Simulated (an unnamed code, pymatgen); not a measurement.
# CrRhS4: calculated diffraction lines

Space group Cmmm (no. 65), a = 7.4787 Å, b = 7.4988 Å, c = 3.5581 Å.

```csv
site,atom,x,y,z
2b,Rh,1/2,0,0
2d,Cr,0,0,1/2
4h,S,0.6989,0,1/2
4i,S,1/2,0.3103,0
```

A made-up structure: cell and coordinates come from a PBEsol relaxation of a made-up starting structure.

Q: Which lines appear with Cr Kα (mean) X-rays, λ = 2.291 Å between 10° and 80°, and how strong are they (all lines; isotropic B of 0.83 Å² (Rh), 0.78 Å² (Cr) and 0.84 Å² (S))?

```csv
2θ (°),d (Å),I,hkl
24.986,5.2953,32.4,110
35.578,3.7494,100.0,020
35.677,3.7393,93.6,200
37.561,3.5581,6.9,001
45.644,2.9533,81.2,111
51.271,2.6477,7.7,220
52.697,2.5809,8.0,021
52.770,2.5776,59.4,201
57.788,2.3707,27.0,130
57.925,2.3656,1.0,310
65.270,2.1241,7.2,221
70.989,1.9729,65.6,131
71.111,1.9699,59.5,311
75.328,1.8747,18.3,040
75.567,1.8697,20.5,400
```

The strongest lines are 020 at 35.58°, 200 at 35.68° and 111 at 45.64°. Calculated with pymatgen: kinematic powder X-ray diffraction, neutral independent atoms without anomalous dispersion, Lorentz-polarisation factor of an unpolarised beam without monochromator.

Intensity goes as |F|² × multiplicity × Lorentz-polarisation factor, with F = Σ f exp(−B s²) × Σ exp 2πi(hx + ky + lz) over the elements, s = sin θ/λ (f in electrons):

| hkl | s (Å⁻¹) | Rh: f·T × phase sum | Cr: f·T × phase sum | S: f·T × phase sum | abs F | m | LP | I |
| --- | --- | --- | --- | --- | --- | --- | --- | --- |
| 020 | 0.133 | 39.16 × (2.00) | 20.34 × (2.00) | 12.92 × (1.09) | 133.1 | 2 | 18.7 | 100.0 |
| 131 | 0.253 | 31.38 × (-2.00) | 15.61 × (-2.00) | 9.35 × (-2.37) | 116.1 | 8 | 4.0 | 65.6 |
| 311 | 0.254 | 31.36 × (-2.00) | 15.59 × (-2.00) | 9.34 × (-1.80) | 110.8 | 8 | 4.0 | 59.5 |

For 020, |F| is 60 % of what all atoms in phase would give; for 311 it is 66 %.

Measured cost of the runs behind these results (CrRhS4), all on 4 threads of Arm Neoverse V2, shared host:

| program | run | level | atoms | k-mesh | cutoff | wall time |
| --- | --- | --- | --- | --- | --- | --- |
| pymatgen | X-ray powder pattern | – | – | – | – | 1.2 s |
| unnamed code | cell relaxation | PBEsol, spin-polarised | 6 | 5×5×7 | 420 eV | 20 s |

[Logs are printed without paths, hosts, clocks, repeated set-up lines and the standing remarks that a program may print on its own settings, such as how far it seeks lower states.]

[A formula made up here can match a known compound.]
